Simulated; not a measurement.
## The stack of 1T-ZrS2 under 1T-PtSe2, shifted by a third of the diagonal under a gate

How does the stack of 1T-ZrS2 under 1T-PtSe2, shifted by a third of the diagonal take up charge from its gate?

Main program and level: unnamed code; plane-wave DFT, PBE-D3(BJ), built-in PAW.

Most raw output is cut from this account.

## 1. Set-up

The cell holds 6 atoms: 2 S, 1 Zr, 2 Se and 1 Pt. Its edges and angles: a = 3.715 Å, b = 3.715 Å, c = 47.969 Å, α = 90.0°, β = 90.0°, γ = 120.0°. Regions: layer 1: 1T-ZrS2, 3 atoms (2 S and 1 Zr); layer 2: 1T-PtSe2, 3 atoms (2 Se and 1 Pt). Vacuum lies along c.

## 2. Relaxing the slab

The starting cell is a guess, so the in-plane lattice and the atoms are relaxed first, with the slab cut off from its images along the normal.

Input file input.yaml:

```yaml
crystal:
  lattice:
    - [3.715, 0.0, 0.0]
    - [-1.8575, 3.2172843751, 0.0]
    - [0.0, 0.0, 47.9685219241]
  atoms:
    - { symbol: S, position: [0.6666666667, 0.3333333333, 0.411728342] }
    - { symbol: Zr, position: [0.0, 0.0, 0.4445707561] }
    - { symbol: S, position: [0.3333333333, 0.6666666667, 0.4774131703] }
    - { symbol: Se, position: [0.0, 0.0, 0.5409965346] }
    - { symbol: Pt, position: [0.3333333333, 0.6666666667, 0.5646340963] }
    - { symbol: Se, position: [0.6666666667, 0.3333333333, 0.588271658] }
  periodic: [true, true, false]
kpoints:
  mp_grid: { grid: [12, 12, 1] }
hamiltonian:
  xc: pbe
  dispersion: d3bj
scf:
  occupations: { method: fermi_dirac, width: 0.05 }
  convergence: { dr2_threshold: 1.0e-09 }
relax:
  f_tol: 0.004
  max_steps: 90
  cell: {}
output:
  write_potential: true
  write_density: true
  volumetric_format: npy
```

Launch:

```sh
$ dft run input.yaml --threads 4 --pin off --max-ram 12288MiB --backend cpu --events-out ev --progress --plain --runs-dir out
```

The job ended after 2.2 min (4 threads of Arm Neoverse V1, shared host; peak memory 1.2 GiB; 8.7 min of CPU time).

Step by step:

```tsv
step	energy less that of the first step (eV)	largest force component (eV/Å)	volume (Å³)
1	0.0000	2.4631	573.33
2	-0.6554	0.2450	572.19
3	-0.6437	0.3301	559.80
4	-0.6727	0.0566	563.18
5	-0.6736	0.0216	562.19
6	-0.6737	0.0094	561.98
7	-0.6737	0.0004	561.89
8*	-0.6733	0.0004	561.89
```

Relaxation steps marked * repeat the geometry before them on a plane-wave basis chosen anew for their cell, so energy and pressure can jump there. Relaxation step 3 was tried and not accepted.

Forces are held to the 6 operations that the run works with; a distortion that breaks them can't arise in this run.

```tsv
cell as run	before	after	change
a (Å)	3.715	3.678	-1.0 %
b (Å)	3.715	3.678	-1.0 %
```

The atoms that moved most (Å, along periodic axes as changes of fractional coordinates times the final cell, across vacuum about the mean position):

```tsv
atom	dx	dy	dz	length
Se4	0.000	0.000	-0.231	0.231
Se6	0.000	0.000	0.178	0.178
S1	0.000	0.000	0.160	0.160
S3	0.000	0.000	-0.105	0.105
Pt5	0.000	0.000	-0.030	0.030
Zr2	0.000	0.000	0.028	0.028
```

The relaxed structure:

```xyz
6
Lattice="3.6778 0.0000 0.0000 -1.8389 3.1850 0.0000 0.0000 0.0000 47.9685" Properties=species:S:1:pos:R:3
S     1.8389    1.0617   19.9096
Zr    0.0000    0.0000   21.3536
S     0.0000    2.1234   22.7956
Se    0.0000    0.0000   25.7201
Pt    0.0000    2.1234   27.0547
Se    1.8389    1.0617   28.3965
```

Numbers from this step:

```yaml
energy_at_zero_smearing: -29456.9022 eV
```

The lattice constant a goes from 3.715 to 3.678 Å.

## 3. Gated layer, added electrons 0, start network

The slab is cut off from its images along the normal. A charged sheet stands for each gate, the layer takes the opposite charge, and a barrier ahead of the sheet keeps electrons from leaking to it. The uncharged case sets the zero; a dense mesh is needed because few carriers fill a small part of the zone.

The cell differs from the one that the last finished run ended in (c 47.969 → 46.987 Å).

Input file input.yaml:

```yaml
crystal:
  lattice:
    - [3.677764667, 0.0, 0.0]
    - [-1.8388823335, 3.1850376308, 0.0]
    - [0.0, 0.0, 46.9869084498]
  atoms:
    - { symbol: S, position: [0.6666666667, 0.3333333333, 0.4096885842] }
    - { symbol: Zr, position: [0.0, 0.0, 0.4404202439] }
    - { symbol: S, position: [0.3333333333, 0.6666666667, 0.471109278] }
    - { symbol: Se, position: [0.0, 0.0, 0.5333503276] }
    - { symbol: Pt, position: [0.3333333333, 0.6666666667, 0.5617543288] }
    - { symbol: Se, position: [0.6666666667, 0.3333333333, 0.5903114158] }
  periodic: [true, true, false]
  symmetry: { detect: true }
kpoints:
  mp_grid: { grid: [36, 36, 1] }
  band_path:
    path: [[0, 0, 0], [0.5, 0, 0], [0.33333333, 0.33333333, 0], [0, 0, 0]]
    npoints: 16
hamiltonian:
  xc: pbe
  dispersion: d3bj
scf:
  occupations: { method: fermi_dirac, width: 0.05 }
  convergence: { dr2_threshold: 1.0e-10 }
output:
  forces: true
  eigenvalues: true
  dos: { projected: true, e_range: [-3, 3], de: 0.01 }
  write_potential: true
  write_density: true
  volumetric_format: npy
  elf: true
external_charges:
  - { charge: 0, barrier: 10, axis: 3, height: 32.237, sigma: 0.25 }
```

Elapsed: 3.2 min, on 4 threads; peak memory 2.4 GiB; 13 min of CPU time.

Numbers from this step:

| Quantity | Value |
| --- | --- |
| energy at zero smearing | -29456.9020 eV |
| gap along the path | 0.4513 eV |
| smallest direct gap along the path | 0.9893 eV |
| gap, the smaller of path and mesh | 0.4513 eV |
| potential beyond the upper barrier and gate, less the barrier, from the Fermi level | 5.295 eV |

Running mean over a fixed 2.8 Å (it still follows the layers) of the planar mean; beyond a gate it holds the 10 eV model barrier. Table of electron's electrostatic potential energy less the Fermi level by z:

```tsv
z (Å)	electron's electrostatic potential energy less the Fermi level (eV)
4	5.46
6	5.46
8	5.46
10	5.46
12	5.46
14	5.46
16	5.45
18	2.26
20	-8.07
22	-5.11
24	0.609
26	-7.72
28	-2.31
30	4.86
32	9.44
34	15.3
36	15.3
38	15.3
40	15.3
42	15.3
```

The density of states has structure finer than the step of the table below, so its rows give means over 0.2 eV, whole bins alone (the curve runs from -3 to 2.19 eV). Peaks (eV: height): -2.95: 9.13, -2.62: 14.9, -2.58: 14.0, -1.71: 9.55, -1.48: 9.28, -0.62: 10.8, 1.98: 9.11.

Density of states against energy, zero at the Fermi level of the run, which the smearing sets inside the gap; means over each step:

```tsv
energy (eV)	density of states (states/eV a cell)
-2.8	3.53
-2.6	10.6
-2.4	4.39
-2.2	5.32
-2.0	4.96
-1.8	4.76
-1.6	6.59
-1.4	3.98
-1.2	3.14
-1.0	2.69
-0.8	2.71
-0.6	4.10
-0.4	2.95
-0.2	0.891
0.0	0
0.2	0.625
0.4	1.44
0.6	1.78
0.8	2.83
1.0	2.72
1.2	4.88
1.4	3.88
1.6	3.18
1.8	4.81
2.0	6.82
```

Projected DOS per atom over height of the atomic layer and energy from the Fermi level. Layers: S Zr S Se Pt Se from below.

Values in states/eV, 22 rows by 6 columns, each cell a mean:
```
0.33 2.18 0.33 1.28 1.10 1.27
0.23 1.32 0.22 1.08 0.99 1.10
0.16 0.91 0.15 0.70 0.63 0.68
0.13 1.20 0.13 0.97 0.92 0.94
0.19 1.63 0.19 0.58 0.59 0.60
0.23 1.95 0.22 0.03 0.03 0.05
0.21 1.68 0.19 0.02 0.02 0.03
0.17 1.07 0.16 0.01 0.01 0.02
0.06 0.41 0.06 0.00 0.00 0.00
0.00 0.00 0.00 0.00 0.00 0.00
0.07 0.03 0.07 1.04 0.24 0.85
0.05 0.04 0.06 1.24 0.55 1.37
0.03 0.02 0.04 1.04 0.72 1.20
0.07 0.02 0.08 0.84 0.78 0.87
0.22 0.04 0.24 0.82 0.86 0.81
1.15 0.11 1.11 0.89 0.94 0.88
1.17 0.19 1.17 1.18 1.03 1.29
1.41 0.31 1.33 0.37 0.43 0.38
1.76 0.36 1.69 0.44 0.76 0.48
0.77 0.28 0.69 0.47 2.21 0.57
1.02 0.35 0.70 0.81 5.11 0.76
1.40 0.58 1.00 0.14 0.87 0.14
```
Columns: height of the atomic layer (Å) from 19.2 to 27.7 (not evenly spaced); rows upwards: energy from the Fermi level (eV) from -2.98 to 2.17.

Electronic bands along the path, in eV, zero at the Fermi level of the run, which the smearing sets inside the gap:

```tsv
point	band 34	band 35	band 36	band 37	band 38	band 39	band 40	band 41
Γ	-1.04	-0.64	-0.31	-0.31	0.68	0.68	1.66	2.65
halfway	-1.52	-0.94	-0.65	-0.63	0.53	1.16	1.83	2.23
M	-2.20	-2.14	-1.93	-1.79	0.19	2.12	2.34	2.39
halfway	-2.66	-2.20	-1.55	-1.31	0.85	1.54	1.90	2.33
K	-2.55	-2.41	-1.32	-1.27	1.29	1.38	1.53	2.16
halfway	-1.56	-1.24	-0.96	-0.43	1.08	1.26	1.47	1.70
Γ	-1.04	-0.64	-0.31	-0.31	0.68	0.68	1.66	2.65
```

ELF in the ca plane at fractional y = 0.000, with atoms of Zr and Se within 0.2 Å of it. It is the smooth field of the valence electrons, not physical close to the nuclei.

Ten even steps from '0' (0.00) to '9' (0.87), each cell a mean:
```
00000000000287586100017996367510000000000000
00000001222158873122004898887421111100000000
00000013566422322565201578775322444431000000
00000135788742126888510134443334677654200000
00000246889863247898720001223334788775210000
00000146888852137888620012233334677764210000
00000024677631114777410356654323566542100000
00000001344236652343102788886322232210000000
00000000111278885111006997577410000000000000
00000000000385277100017994147510000000000000
```
Columns run along c (16.0 Å, from fractional 0.33 to 0.67 of the cell), rows up along a (3.7 Å). Atoms in or near the plane, at fractional coordinates: Zr at (0.44, 0.00), Se at (0.53, 0.00).

Electrostatic potential energy in the ca plane at fractional y = 0.000, with atoms of Zr and Se within 0.2 Å of it. With pseudopotentials it is smooth inside the atoms' cores, unlike the true potential.

Ten even steps from '0' (-42 eV) to '9' (0 eV), each cell a mean:
```
99999999998500002689999746654899999999999999
99999999998730015789999854446899999999999999
99999999998875567899999987678888889999999999
99999999988888888889999999888778888999999999
99999999988888888888999999988777777899999999
99999999988888888888999999988777778899999999
99999999998877678889999998888888888999999999
99999999998752236899999875457899999999999999
99999999998610003789999744545899999999999999
99999999998400001689999646754799999999999999
```
Columns run along c (16.0 Å, from fractional 0.33 to 0.67 of the cell; values clipped at the 3rd and 97th percentile), rows up along a (3.7 Å). Atoms in or near the plane, at fractional coordinates: Zr at (0.44, 0.00), Se at (0.53, 0.00).

Valence density in the ca plane at fractional y = 0.000, with atoms of Zr and Se within 0.2 Å of it. It is the smooth field of the valence electrons, not physical close to the nuclei.

Ten steps, logarithmic in the rise over the least value, from '0' (0 e/Å³) to '9' (32 e/Å³), each cell a mean:
```
00000000000000000000013555410000012688411000
00000000000000000000002344310000001344211000
00000000000000000000111122111000001122111111
00000000000000000001111101111100000011111111
00000000000000000001111100111110000000122222
00000000000000000001111100111100000001112222
00000000000000000000111111111100000111111111
00000000000000000000011233210000001232211000
00000000000000000000002455310000012576311000
00000000000000000000013555420000013799421000
```
Columns run along c (16.0 Å, from fractional 0.25 to 0.60 of the cell), rows up along a (3.7 Å). Atoms in or near the plane, at fractional coordinates: Zr at (0.44, 0.00), Se at (0.53, 0.00).

The gap, the smaller of path and mesh, is 0.451 eV.

## 4. Gated layer, added electrons 1×10¹³ per cm², start atoms

input.yaml, the sections that differ from step 3:

```yaml
total_charge: -0.011714
kpoints:
  mp_grid: { grid: [36, 36, 1] }
output:
  forces: true
  eigenvalues: true
  write_potential: true
  write_density: true
  volumetric_format: npy
external_charges:
  - { charge: 0, barrier: 10, axis: 3, height: 32.237, sigma: 0.25 }
  - { charge: 0.011714, axis: 3, height: 33.737, sigma: 0.5 }
# crystal, hamiltonian, scf: as in step 3
```

Wall time 3 min (4 threads); peak memory 2.4 GiB; 12 min of CPU time.

This step gave:

```yaml
energy_at_zero_smearing: -29456.9571 eV
potential_beyond_the_upper_barrier_and_gate_less_the_barrier_from_the_fermi_level: 4.197 eV
```

Against the uncharged case this takes +1.10 V.

## 5. Gated layer, added electrons 2×10¹³ per cm², start atoms

Changes to input.yaml since step 4:

```diff
@@ -14,3 +14,3 @@
   symmetry: { detect: true }
-total_charge: -0.011714
+total_charge: -0.023428
 kpoints:
@@ -31,2 +31,2 @@
   - { charge: 0, barrier: 10, axis: 3, height: 32.237, sigma: 0.25 }
-  - { charge: 0.011714, axis: 3, height: 33.737, sigma: 0.5 }
+  - { charge: 0.023428, axis: 3, height: 33.737, sigma: 0.5 }
```

Elapsed: 2.9 min, on 4 threads; peak memory 2.4 GiB.

Against the uncharged case this takes +2.13 V.

## 6. Gated layer, added electrons 4×10¹³ per cm², start atoms

Changes to input.yaml since step 5:

```diff
@@ -14,3 +14,3 @@
   symmetry: { detect: true }
-total_charge: -0.023428
+total_charge: -0.046855
 kpoints:
@@ -31,2 +31,2 @@
   - { charge: 0, barrier: 10, axis: 3, height: 32.237, sigma: 0.25 }
-  - { charge: 0.023428, axis: 3, height: 33.737, sigma: 0.5 }
+  - { charge: 0.046855, axis: 3, height: 33.737, sigma: 0.5 }
```

The job ended after 2.8 min (4 threads; peak memory 2.4 GiB; 11 min of CPU time).

Against the uncharged case this takes +4.16 V.

## 7. Gated layer, added electrons 7×10¹³ per cm², start atoms

Changes to input.yaml since step 6:

```diff
@@ -14,3 +14,3 @@
   symmetry: { detect: true }
-total_charge: -0.046855
+total_charge: -0.081997
 kpoints:
@@ -31,2 +31,2 @@
   - { charge: 0, barrier: 10, axis: 3, height: 32.237, sigma: 0.25 }
-  - { charge: 0.046855, axis: 3, height: 33.737, sigma: 0.5 }
+  - { charge: 0.081997, axis: 3, height: 33.737, sigma: 0.5 }
```

It took 2.8 min on 4 threads; peak memory 2.4 GiB.

Against the uncharged case this takes +6.92 V.

## 8. Gated layer, added electrons 11×10¹³ per cm², start atoms

Changes to input.yaml since step 7:

```diff
@@ -14,3 +14,3 @@
   symmetry: { detect: true }
-total_charge: -0.081997
+total_charge: -0.128852
 kpoints:
@@ -31,2 +31,2 @@
   - { charge: 0, barrier: 10, axis: 3, height: 32.237, sigma: 0.25 }
-  - { charge: 0.081997, axis: 3, height: 33.737, sigma: 0.5 }
+  - { charge: 0.128852, axis: 3, height: 33.737, sigma: 0.5 }
```

The job ended after 2.8 min (4 threads; peak memory 2.4 GiB).

Against the uncharged case this takes +10.10 V.

## 9. Gated layer, added electrons -2×10¹³ per cm²

input.yaml, the sections that differ from step 8:

```yaml
total_charge: 0.023428
kpoints:
  mp_grid: { grid: [36, 36, 1] }
  band_path:
    path: [[0, 0, 0], [0.5, 0, 0], [0.33333333, 0.33333333, 0], [0, 0, 0]]
    npoints: 16
output:
  forces: true
  eigenvalues: true
  dos: { projected: true, e_range: [-3, 3], de: 0.01 }
  write_potential: true
  write_density: true
  volumetric_format: npy
  elf: true
external_charges:
  - { charge: 0, barrier: 10, axis: 3, height: 32.237, sigma: 0.25 }
  - { charge: -0.023428, axis: 3, height: 33.737, sigma: 0.5 }
# crystal, hamiltonian, scf: as in step 8
```

The job ended after 3.2 min (4 threads; peak memory 2.4 GiB; 13 min of CPU time).

Against the uncharged case this takes -1.92 V.

## 10. Gated layer, added electrons -6×10¹³ per cm²

Changes to input.yaml since step 9:

```diff
@@ -14,3 +14,3 @@
   symmetry: { detect: true }
-total_charge: 0.023428
+total_charge: 0.070283
 kpoints:
@@ -36,2 +36,2 @@
   - { charge: 0, barrier: 10, axis: 3, height: 32.237, sigma: 0.25 }
-  - { charge: -0.023428, axis: 3, height: 33.737, sigma: 0.5 }
+  - { charge: -0.070283, axis: 3, height: 33.737, sigma: 0.5 }
```

Elapsed: 3.1 min, on 4 threads; peak memory 2.4 GiB; 12 min of CPU time.

The density of states has structure finer than the step of the table below, so its rows give means over 0.2 eV, whole bins alone (the curve runs from -3 to 1.99 eV). Peaks (eV: height): -2.85: 10.3, -2.79: 9.54, -2.40: 15.8, -2.02: 8.42, -1.48: 10.7, -1.33: 9.91, -0.31: 9.36.

Density of states against energy, zero at the Fermi level; means over each step:

```tsv
energy (eV)	density of states (states/eV a cell)
-2.8	5.73
-2.6	3.05
-2.4	10.3
-2.2	4.77
-2.0	5.91
-1.8	4.39
-1.6	3.91
-1.4	7.81
-1.2	3.16
-1.0	3.00
-0.8	2.59
-0.6	2.53
-0.4	4.08
-0.2	3.32
0.0	0.858
0.2	0
0.4	0.935
0.6	1.50
0.8	2.07
1.0	2.70
1.2	2.51
1.4	4.39
1.6	3.80
1.8	3.56
```

Against the uncharged case this takes -5.57 V.

## 11. The series together

This step: plane-wave DFT, PBE-D3(BJ), built-in PAW; charging by gates.

The potential behind each gate is read from every run and counted from the uncharged case.

Voltage on the gate against the layer's Fermi level, from the uncharged case. Gate voltage against added electrons:

```tsv
added electrons (10¹³ per cm²)	gate voltage (V)
-6.00	-5.57
-2.00	-1.92
0.00	0
1.00	1.10
2.00	2.13
4.00	4.16
7.00	6.92
11.00	10.1
```

Charge step over voltage step between neighbouring densities. Table of total capacitance by added electrons:

```tsv
added electrons (10¹³ per cm²)	total capacitance (µF/cm²)
-4.00	1.76
-1.00	1.67
0.50	1.46
1.50	1.55
3.00	1.58
5.50	1.74
9.00	2.02
```

Work function of the face away from the gate. Work function of the far face against added electrons:

```tsv
added electrons (1e13 /cm²)	work function of the far face (eV)
-6.00	5.61
-2.00	5.58
0.00	5.46
1.00	5.36
2.00	5.32
4.00	5.29
7.00	5.28
11.00	5.28
```

By hand: 10¹³ electrons per cm² are 0.001 e/Å², which by Gauss's law end a field of 0.181 V/Å. At 11×10¹³ electrons per cm² the field towards a gate is 1.990 V/Å, which over the 6 Å from the outer atoms would drop 11.94 V; the run needs 10.10 V.

## 12. A changed input

This step: plane-wave DFT, PBE-D3(BJ), built-in PAW.

A run with a changed input: it repeats the earlier run at 1 × 10¹³ added electrons per cm² with scf.occupations.method from fermi_dirac to gaussian and scf.occupations.width from 0.05 to 0.1.

input.yaml, the sections that differ from step 10:

```yaml
total_charge: -0.011714
kpoints:
  mp_grid: { grid: [36, 36, 1] }
scf:
  occupations: { method: gaussian, width: 0.1 }
  convergence: { dr2_threshold: 1.0e-10 }
output:
  forces: true
  eigenvalues: true
  write_potential: true
  write_density: true
  volumetric_format: npy
external_charges:
  - { charge: 0, barrier: 10, axis: 3, height: 32.237, sigma: 0.25 }
  - { charge: 0.011714, axis: 3, height: 33.737, sigma: 0.5 }
# crystal, hamiltonian: as in step 10
```

It took 3.3 min on 4 threads; peak memory 2.4 GiB.

This step gave:

```
energy at zero smearing                                                             : -29456.9570 eV
potential beyond the upper barrier and gate, less the barrier, from the Fermi level : 4.171 eV
```

```tsv
quantity	this run	earlier run	difference
potential beyond the upper barrier and gate, less the barrier, from the Fermi level (eV)	4.171	4.197	-0.027
```

It moves by -0.0266 eV.

## 13. The same run with other settings

Another changed input: it repeats the earlier run at 1 × 10¹³ added electrons per cm² with kpoints.mp_grid.grid from [36, 36, 1] to [12, 12, 1] and basis.ecutwfc to 800 eV.

Changes to input.yaml since step 12:

```diff
@@ -16,3 +16,3 @@
 kpoints:
-  mp_grid: { grid: [36, 36, 1] }
+  mp_grid: { grid: [12, 12, 1] }
 hamiltonian:
@@ -21,3 +21,3 @@
 scf:
-  occupations: { method: gaussian, width: 0.1 }
+  occupations: { method: fermi_dirac, width: 0.05 }
   convergence: { dr2_threshold: 1.0e-10 }
@@ -32 +32,3 @@
   - { charge: 0.011714, axis: 3, height: 33.737, sigma: 0.5 }
+basis:
+  ecutwfc: "800 eV"
```

Run time: 72 s. Hardware: 4 threads; peak memory 2.4 GiB.

```tsv
quantity	this run	earlier run	difference
potential beyond the upper barrier and gate, less the barrier, from the Fermi level (eV)	4.209	4.197	0.011
```

It moves by +0.0115 eV.

The change shows in the results, which are not taken further.

## 14. Results

* gap with uncharged gates: 0.451 eV
* gate voltage at 6×10¹³ holes per cm²: -5.57 V
* gate voltage at 11×10¹³ electrons per cm²: +10.10 V
* total capacitance near 9×10¹³ electrons per cm²: 2.02 µF/cm²

What this shows: Putting 11×10¹³ electrons per cm² on the layer takes +10.10 V on the gate; how far the Fermi level moves against the bands is taken for single layers without spin and with an even electron count alone. Between the first holes and the first electrons the voltage runs over 3.02 V: the drop across the plates for that charge, plus the way of the Fermi level through the region of the 0.45 eV gap. The zero of the voltage lies where the smearing puts the uncharged Fermi level. Plates 6 Å apart would give 1.48 µF/cm² in vacuum; the computed total runs from 1.5 to 2.02 µF/cm². A value over that of the plates means that the screening charge has its centre outside the outer atoms; a low density of states works the other way. Few carriers sample few k-points, so the slopes at the lowest densities depend on the mesh and on the temperature. The gates are charged sheets behind model barriers, not atoms. Spin-orbit coupling is left out, which matters for the bands of elements this heavy.

[Logs are printed without paths, hosts, clocks, repeated set-up lines and the standing remarks that a program may print on its own settings, such as how far it seeks lower states.]

[Hosts, paths, dates, database ids (printed as entryN), source tags and the programs' standing remarks are cut or masked in the printed files.]

[Maps of the electrostatic potential energy from the program leave out the sawtooth potential of an applied field or a dipole correction, so their vacuum need not be flat; planar profiles and work functions include it.]

[The density of states shown here was stored with 400 of the rows of the run's finer table, so its peaks can read low, often by over a quarter, or be missed, and its means over a window can be off by a tenth or more.]
